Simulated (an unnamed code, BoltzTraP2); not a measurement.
# Strain and the band edges of NaCuCl2 (invented, CuAu-ordered zincblende type)

What does a small strain do to the gap and valleys of NaCuCl2 (invented, CuAu-ordered zincblende type)? The cell was relaxed beforehand at this level; its volume lies 8.8 % under that of the starting entry.

Method: DFT PBEsol, scalar-relativistic, plane waves, PAW, in the unnamed code.

**1. The structure**

Symmetry: P-4m2, No. 115, tetragonal system. The conventional cell has a = 3.994 Å, b = 3.994 Å, c = 5.786 Å, α = 90.00°, β = 90.00°, γ = 90.00°. Na has 4 Cl at 2.64 Å nearest. Nearest to Cu lie 4 Cl at 2.31 Å. Cl has 2 Cu at 2.31 Å and 2 Na at 2.64 Å nearest. Farther neighbours and most contacts between anions are not listed.

**2. Tighter thresholds**

The runs that follow take small differences, which need a base closer to rest than an ordinary relaxation gives.

Contents of input.yaml:

```yaml
crystal:
  lattice:
    - [3.9936338498, 0.0, 0.0]
    - [0.0, 3.9936338498, 0.0]
    - [0.0, 0.0, 5.785850595]
  atoms:
    - { symbol: Na, position: [0.0, 0.0, 0.0] }
    - { symbol: Cu, position: [0.5, 0.5, 0.5] }
    - { symbol: Cl, position: [0.0, 0.5, 0.2977288015] }
    - { symbol: Cl, position: [0.5, 0.0, 0.7022711985] }
kpoints:
  mp_grid: { grid: [8, 8, 6] }
hamiltonian:
  xc: pbesol
scf:
  occupations: { method: fixed }
output:
  forces: true
  stress: true
  eigenvalues: true
relax:
  adjacent_minimum: "off"
  f_tol: 0.001
  max_steps: 60
  cell: { stress_tol: 0.01 }
```

Launch:

```bash
$ dft run input.yaml --threads 2 --pin off --max-ram 5120MiB --backend cpu --events-out ev --progress --plain --runs-dir out
```

Numbers of over 12 decimals in the logs are rounded to 6 here.

What it wrote:

```text
Engine: dft, x86_64-unknown-linux-gnu
Pseudopotentials: kind: paw
Pseudopotential: Na, paw, valence charge 9, recommended cutoff 420 eV (normal), Na.paw
Pseudopotential: Cu, paw, valence charge 19, recommended cutoff 420 eV (normal), Cu.paw
Pseudopotential: Cl, paw, valence charge 7, recommended cutoff 420 eV (normal), Cl.paw
Functional definition: PBEsol
  exchange = pbesol_x
[...]
F+E_penalty+E_count = -10190.34404542 eV   max|allowed force component| = 1.942e-4 eV/Å   (the final SCF, on the basis selected at the relaxed cell)
  cell:  # Å, volume = 92.3561 Å³
    - [3.994400, 0, 0]
    - [0, 3.994400, 0.0]
    - [0, 0.0, 5.788450]
  atoms:
    - { symbol: Na, position: [0, 0, 0] }
    - { symbol: Cu, position: [0.5, 0.5, 0.500000] }
    - { symbol: Cl, position: [0, 0.5, 0.297837] }
    - { symbol: Cl, position: [0.5, 0, 0.702163] }
[key lines of the parts left out:]
SCF converged after 6 iterations
Free energy (F): -10190.344045 eV
Fermi energy:    4.422435 eV
P = ⅓ Tr σ = 0.0000 GPa (0.000 kbar)
```

Wall time 9 s (2 threads of AMD EPYC 9R45, shared host); peak memory 0.49 GiB.

Little changed from the start: no atom moved by 0.005 Å and no cell edge by 0.1 %.

This step gave:

- free energy: -10190.3440 eV
- pressure: 6.30e-6 GPa
- energy per atom: -2547.5860 eV
- volume per atom: 23.09 Å³
- VBM k: 0, 0, 0
- CBM k: 0, 0, 0
- gap on the ground-state mesh: 1.411 eV
- direct gap on the ground-state mesh: 1.411 eV

**3. Curvature at the band edges**

Central differences along 13 directions give the curvature at each extremum. Two step lengths are used, which the caption names.

Contents of input.yaml:

```yaml
crystal:
  lattice:
    - [3.9944000026, 0.0, 0.0]
    - [0.0, 3.9944000026, 0.0]
    - [0.0, 0.0, 5.7884502501]
  atoms:
    - { symbol: Na, position: [0.0, 0.0, 0.0] }
    - { symbol: Cu, position: [0.5, 0.5, 0.5] }
    - { symbol: Cl, position: [0.0, 0.5, 0.297836604] }
    - { symbol: Cl, position: [0.5, 0.0, 0.702163396] }
kpoints:
  mp_grid: { grid: [8, 8, 6] }
hamiltonian:
  xc: pbesol
scf:
  occupations: { method: gaussian, width: 0.01 }
  n_extra_bands: 10
output:
  eigenvalues: true
  eigenstates:
    kpoints:
      - [0.0, 0.0, 0.0]
      - [0.005085828, 0.0, 0.0]
      - [0.0, 0.005085828, 0.0]
      - [0.0, 0.0, 0.007370084]
      - [0.003596223, 0.003596223, 0.0]
      - [0.003596223, -0.003596223, 0.0]
      - [0.003596223, 0.0, 0.005211436]
      - [0.003596223, 0.0, -0.005211436]
      [... 151 more points cut here ...]
checkpoint:
  read: start.run
  write: ck
  compress: false
  write_wavefunctions: false
  write_every: 100000
```

What it wrote:

```text
Warning: checkpoint.read: basis.xc_grid differs: saved 2, current 1 (points along each axis for each point of the dense box; where the key is left out runs that use forces, runs that use the stress, dielectric runs by a finite field, finite-displacement phonons, runs of phonons.displacement_patterns under a GGA or a meta-GGA, phonons by method: dfpt, dielectric runs by the response, runs on support functions, runs on [...]
[...]
--- Band table (eV; the first three rows and the last of 60) ---
  k-point 0: bands = [... 17 lower, 3.5121, 4.4101, 4.4101, 4.4224, 5.8335, 8.0040, 9.7489, 11.9862, ... 6 higher]
  k-point 1: bands = [... 17 lower, 3.5059, 4.3593, 4.4058, 4.4058, 6.1449, 8.0683, 9.8018, 11.6706, ... 6 higher]
  k-point 2: bands = [... 17 lower, 3.4939, 4.2821, 4.3971, 4.3971, 6.8578, 8.0827, 9.9623, 11.0364, ... 6 higher]
  k-point 59: bands = [... 17 lower, 3.3242, 3.3589, 3.7110, 3.8858, 9.5152, 9.5152, 10.5783, 10.9108, ... 6 higher]
[key lines of the parts left out:]
SCF converged after 3 iterations
Free energy (F): -10190.344059 eV
Fermi energy:    5.127991 eV
```

Elapsed: 6.9 s, on 2 threads; peak memory 0.54 GiB.

Numbers from this step:

| Quantity | Value |
| --- | --- |
| free energy | -10190.3441 eV |
| gap | 1.411 eV |
| least direct gap at the extrema | 1.411 eV |

Principal masses from central differences at 0.008 and 0.03 1/Å; none where several bands meet, where no mass tensor could be fitted or where the gap at the point is too small for a parabola. Band extrema:

```
      band  point    k1    k2    k3  valleys in the zone  degeneracy  E - E_VBM (eV)  direct gap there (eV)  m1 (m_e)  m2 (m_e)  m3 (m_e)  DOS mass of one valley (m_e)  conductivity mass (m_e)  non-parabolicity (1/eV)
conduction      Γ     0     0     0                    1           1           1.411                  1.411     0.358     0.358     0.364                          0.36                     0.36                        -
   valence      Γ     0     0     0                    1           1               0                  1.411         -         -         -                             -                        -                        -
   valence      A  -0.5  -0.5  -0.5                    1           1         -0.5367                  5.629      7.33      12.7      12.7                          10.6                     10.2                        -
```

The refined gap is 1.411 eV, within a few meV of the value on the ground-state mesh.

**4. Strained cell: uniform, +0.5 %**

Uniform scaling of the cell gives the volume potentials and the stiffness against it.

The cell differs from the one that the last finished run ended in (a 3.994 → 4.014 Å, b 3.994 → 4.014 Å, c 5.788 → 5.817 Å).

Contents of input.yaml:

```yaml
crystal:
  lattice:
    - [4.0143720026, 0.0, 0.0]
    - [0.0, 4.0143720026, 0.0]
    - [0.0, 0.0, 5.8173925014]
  atoms:
    - { symbol: Na, position: [0.0, 0.0, 0.0] }
    - { symbol: Cu, position: [0.5, 0.5, 0.5] }
    - { symbol: Cl, position: [0.0, 0.5, 0.297836604] }
    - { symbol: Cl, position: [0.5, 0.0, 0.702163396] }
kpoints:
  mp_grid: { grid: [6, 6, 4] }
hamiltonian:
  xc: pbesol
scf:
  occupations: { method: gaussian, width: 0.01 }
  n_extra_bands: 7
output:
  forces: true
  stress: true
  eigenvalues: true
  eigenstates: { kpoints: [[0.0, 0.0, 0.0], [0.0, 0.0, 0.0]] }
  write_potential: true
  volumetric_format: npy
relax:
  adjacent_minimum: "off"
  f_tol: 0.002
  max_steps: 30
```

What it wrote:

```text
[...]
k-point 29: bands = [... 17 lower, 3.2220, 3.2535, 3.6083, 3.7714, 9.3766, 9.3766, 10.3882, 10.7404, ... 3 higher]
--- Relaxed structure (4 steps of the walk, 4 accepted, 0 SCFs on fresh bases) ---
  F+E_penalty+E_count = -10190.34162613 eV   max|allowed force component| = 2.877e-5 eV/Å
  atoms:
    - { symbol: Na, position: [0, 0, 0] }
    - { symbol: Cu, position: [0.5, 0.5, 0.500000] }
    - { symbol: Cl, position: [0, 0.5, 0.298757] }
    - { symbol: Cl, position: [0.5, 0, 0.701243] }
[key lines of the parts left out:]
SCF converged after 3 iterations
Free energy (F): -10190.341626 eV
Fermi energy:    4.983607 eV
P = ⅓ Tr σ = -0.4774 GPa (-4.774 kbar)
```

The job ended after 4.8 s (2 threads; peak memory 0.45 GiB).

Step by step:

```
step  energy less that of the first step (eV)  largest force component (eV/Å)
   1                                   0.0000                          0.0303
   2                                  -0.0001                          0.0142
   3                                  -0.0002                          0.0000
   4                                  -0.0002                          0.0000
```

Forces are held to the 8 operations that the run works with; a distortion that breaks them can't arise in this run.

Final coordinates:

```xyz
4
Lattice="4.0144 0.0000 0.0000 0.0000 4.0144 0.0000 0.0000 0.0000 5.8174" Properties=species:S:1:pos:R:3 pbc="T T T"
Na    0.0000    0.0000    0.0000
Cu    2.0072    2.0072    2.9087
Cl    0.0000    2.0072    1.7380
Cl    2.0072    0.0000    4.0794
```

From the run's Fermi level; bands 1 to 21 are filled. Levels at the listed points:

```
k1  k2  k3  band 19 (eV)  band 20 (eV)  band 21 (eV)  band 22 (eV)  band 23 (eV)  band 24 (eV)
 0   0   0       -0.7037       -0.7037        -0.688         0.688         2.898         4.598
 0   0   0       -0.7037       -0.7037        -0.688         0.688         2.898         4.598
```

The pressure is -0.48 GPa.

**5. Strained cell: uniform, -0.5 %**

The same strain reversed: the difference of the two runs gives the linear term.

The cell differs from the one that the last finished run ended in (a 4.014 → 3.974 Å, b 4.014 → 3.974 Å, c 5.817 → 5.760 Å).

input.yaml: that of step 4 with these lines changed.

```diff
@@ -2,5 +2,5 @@
   lattice:
-    - [4.0143720026, 0.0, 0.0]
-    - [0.0, 4.0143720026, 0.0]
-    - [0.0, 0.0, 5.8173925014]
+    - [3.9744280026, 0.0, 0.0]
+    - [0.0, 3.9744280026, 0.0]
+    - [0.0, 0.0, 5.7595079989]
   atoms:
```

What it wrote:

```text
[...]
Crystal: 4 atoms, lattice volume = 90.978 Å³
Basis set: ecut = 420 eV, 1803 PW (Γ), exchange–correlation on 54×54×80 points (8 copies of the dense FFT grid, shifted against one another)
Bands: 28, of which v1, the nominal top of the filled ones, is band 21 counted from 1 (20 counted from 0)
Symmetry: 8 space group operations
[...]
k-point 29: bands = [... 17 lower, 3.4296, 3.4677, 3.8167, 4.0036, 9.6568, 9.6568, 10.7715, 11.0846, ... 3 higher]
--- Relaxed structure (4 steps of the walk, 4 accepted, 0 SCFs on fresh bases) ---
  F+E_penalty+E_count = -10190.34153224 eV   max|allowed force component| = 3.581e-5 eV/Å
  atoms:
    - { symbol: Na, position: [0, 0, 0] }
    - { symbol: Cu, position: [0.500000, 0.500000, 0.5] }
    - { symbol: Cl, position: [0, 0.500000, 0.296897] }
    - { symbol: Cl, position: [0.500000, 0, 0.703103] }
[key lines of the parts left out:]
SCF converged after 2 iterations
Free energy (F): -10190.341532 eV
Fermi energy:    5.276061 eV
P = ⅓ Tr σ = 0.5184 GPa (5.184 kbar)
```

It took 4.7 s on 2 threads; peak memory 0.45 GiB.

The steps of the relaxation:

```
step  energy less that of the first step (eV)  largest force component (eV/Å)
   1                                   0.0000                          0.0333
   2                                  -0.0001                          0.0158
   3                                  -0.0002                          0.0000
   4                                  -0.0002                          0.0000
```

The run keeps the 8 symmetry operations that it works with, so distortions that break them were not tested.

The relaxed structure:

```xyz
4
Lattice="3.9744 0.0000 0.0000 0.0000 3.9744 0.0000 0.0000 0.0000 5.7595" Properties=species:S:1:pos:R:3 pbc="T T T"
Na    0.0000    0.0000    0.0000
Cu    1.9872    1.9872    2.8798
Cl    0.0000    1.9872    1.7100
Cl    1.9872    0.0000    4.0495
```

From the run's Fermi level; bands 1 to 21 are filled. Levels at the listed points:

```
k1  k2  k3  band 19 (eV)  band 20 (eV)  band 21 (eV)  band 22 (eV)  band 23 (eV)  band 24 (eV)
 0   0   0       -0.7318       -0.7318       -0.7234        0.7234         2.853         4.642
 0   0   0       -0.7318       -0.7318       -0.7234        0.7234         2.853         4.642
```

The pressure is 0.52 GPa.

From the first step to the last the energy fell by 0.000 eV, and the largest move was 0.005 Å (Cl3 and 1 other atom alike).

**6. Strained cell: along x, +0.5 %**

A stretch along x gives the potentials and stresses for that axis.

The cell differs from the one that the last finished run ended in (a 3.974 → 4.014 Å, b 3.974 → 3.994 Å, c 5.760 → 5.788 Å).

input.yaml: that of step 5 with these lines changed.

```diff
@@ -2,5 +2,5 @@
   lattice:
-    - [3.9744280026, 0.0, 0.0]
-    - [0.0, 3.9744280026, 0.0]
-    - [0.0, 0.0, 5.7595079989]
+    - [4.0143720026, 0.0, 0.0]
+    - [0.0, 3.9944000026, 0.0]
+    - [0.0, 0.0, 5.7884502501]
   atoms:
```

What it wrote:

```text
[...]
Crystal: 4 atoms, lattice volume = 92.818 Å³
Basis set: ecut = 420 eV, 1827 PW (Γ), exchange–correlation on 54×54×80 points (8 copies of the dense FFT grid, shifted against one another)
Bands: 28, of which v1, the nominal top of the filled ones, is band 21 counted from 1 (20 counted from 0)
Symmetry: 4 space group operations
[...]
--- Relaxed structure (5 steps of the walk, 5 accepted, 0 SCFs on fresh bases) ---
  F+E_penalty+E_count = -10190.34338385 eV   max|allowed force component| = 7.542e-5 eV/Å
  atoms:
    - { symbol: Na, position: [0.0, 0.0, -0.000428824] }
    - { symbol: Cu, position: [0.5, 0.500000, 0.499303] }
    - { symbol: Cl, position: [0.0, 0.500000, 0.298783] }
    - { symbol: Cl, position: [0.5, 0.0, 0.702343] }
[key lines of the parts left out:]
SCF converged after 5 iterations
Free energy (F): -10190.343384 eV
Fermi energy:    5.079068 eV
P = ⅓ Tr σ = -0.1612 GPa (-1.612 kbar)
```

Elapsed: 9.6 s, on 2 threads; peak memory 0.47 GiB; 19 s of CPU time.

Step by step:

```
step  energy less that of the first step (eV)  largest force component (eV/Å)
   1                                   0.0000                          0.0259
   2                                  -0.0001                          0.0151
   3                                  -0.0001                          0.0078
   4                                  -0.0001                          0.0021
   5                                  -0.0001                          0.0001
```

The run keeps the 4 symmetry operations that it works with, so distortions that break them were not tested.

Final coordinates:

```
Na Cu Cl
1.0
     4.01437    0.00000    0.00000
     0.00000    3.99440    0.00000
     0.00000    0.00000    5.78845
Na Cu Cl
1 1 2
Direct
  0.00000 0.00000 0.99957
  0.50000 0.50000 0.49930
  0.00000 0.50000 0.29878
  0.50000 0.00000 0.70234
```

From the run's Fermi level; bands 1 to 21 are filled. Levels at the listed points:

```
k1  k2  k3  band 19 (eV)  band 20 (eV)  band 21 (eV)  band 22 (eV)  band 23 (eV)  band 24 (eV)
 0   0   0       -0.7193       -0.7125       -0.6995        0.6995         2.881         4.603
 0   0   0       -0.7193       -0.7125       -0.6995        0.6995         2.881         4.603
```

First to last step the energy falls by 0.000 eV; the largest move, 0.005 Å, is that of Cl3.

**7. Strained cell: along x, -0.5 %**

The same strain reversed: the difference of the two runs gives the linear term.

The cell differs from the one that the last finished run ended in (a 4.014 → 3.974 Å).

input.yaml: that of step 6 with these lines changed.

```diff
@@ -2,3 +2,3 @@
   lattice:
-    - [4.0143720026, 0.0, 0.0]
+    - [3.9744280026, 0.0, 0.0]
     - [0.0, 3.9944000026, 0.0]
```

What it wrote:

```text
[...]
Crystal: 4 atoms, lattice volume = 91.894 Å³
Basis set: ecut = 420 eV, 1811 PW (Γ), exchange–correlation on 54×54×80 points (8 copies of the dense FFT grid, shifted against one another)
Bands: 28, of which v1, the nominal top of the filled ones, is band 21 counted from 1 (20 counted from 0)
Symmetry: 4 space group operations
[...]
--- Relaxed structure (5 steps of the walk, 5 accepted, 0 SCFs on fresh bases) ---
  F+E_penalty+E_count = -10190.34337236 eV   max|allowed force component| = 1.163e-4 eV/Å
  atoms:
    - { symbol: Na, position: [0.0, 0.0, 0.000424293] }
    - { symbol: Cu, position: [0.500000, 0.5, 0.500743] }
    - { symbol: Cl, position: [0.0, 0.5, 0.296844] }
    - { symbol: Cl, position: [0.500000, 0.0, 0.701989] }
[key lines of the parts left out:]
SCF converged after 5 iterations
Free energy (F): -10190.343372 eV
Fermi energy:    5.177429 eV
P = ⅓ Tr σ = 0.1673 GPa (1.673 kbar)
```

It took 9.5 s on 2 threads; peak memory 0.48 GiB; 19 s of CPU time.

The steps of the relaxation:

```
step  energy less that of the first step (eV)  largest force component (eV/Å)
   1                                   0.0000                          0.0285
   2                                  -0.0001                          0.0168
   3                                  -0.0001                          0.0085
   4                                  -0.0001                          0.0040
   5                                  -0.0001                          0.0001
```

The run keeps the 4 symmetry operations that it works with, so distortions that break them were not tested.

Final coordinates:

```
Na Cu Cl
1.0
     3.97443    0.00000    0.00000
     0.00000    3.99440    0.00000
     0.00000    0.00000    5.78845
Na Cu Cl
1 1 2
Direct
  0.00000 0.00000 0.00042
  0.50000 0.50000 0.50074
  0.00000 0.50000 0.29684
  0.50000 0.00000 0.70199
```

From the run's Fermi level; bands 1 to 21 are filled. Levels at the listed points:

```
k1  k2  k3  band 19 (eV)  band 20 (eV)  band 21 (eV)  band 22 (eV)  band 23 (eV)  band 24 (eV)
 0   0   0       -0.7222       -0.7158       -0.7113        0.7113         2.871          4.64
 0   0   0       -0.7222       -0.7158       -0.7113        0.7113         2.871          4.64
```

From the first step to the last the energy fell by 0.000 eV, and the largest move was 0.006 Å (Cl3).

(Part 1 of 2 ends here.)

[Launcher and loader lines and one remark on files are left out of these logs.]

[Logs are printed without paths, hosts, clocks, repeated set-up lines and the standing remarks that a program may print on its own settings, such as how far it seeks lower states.]

[Hosts, paths, dates, database ids (printed as entryN), source tags and the programs' standing remarks are cut or masked in the printed files.]
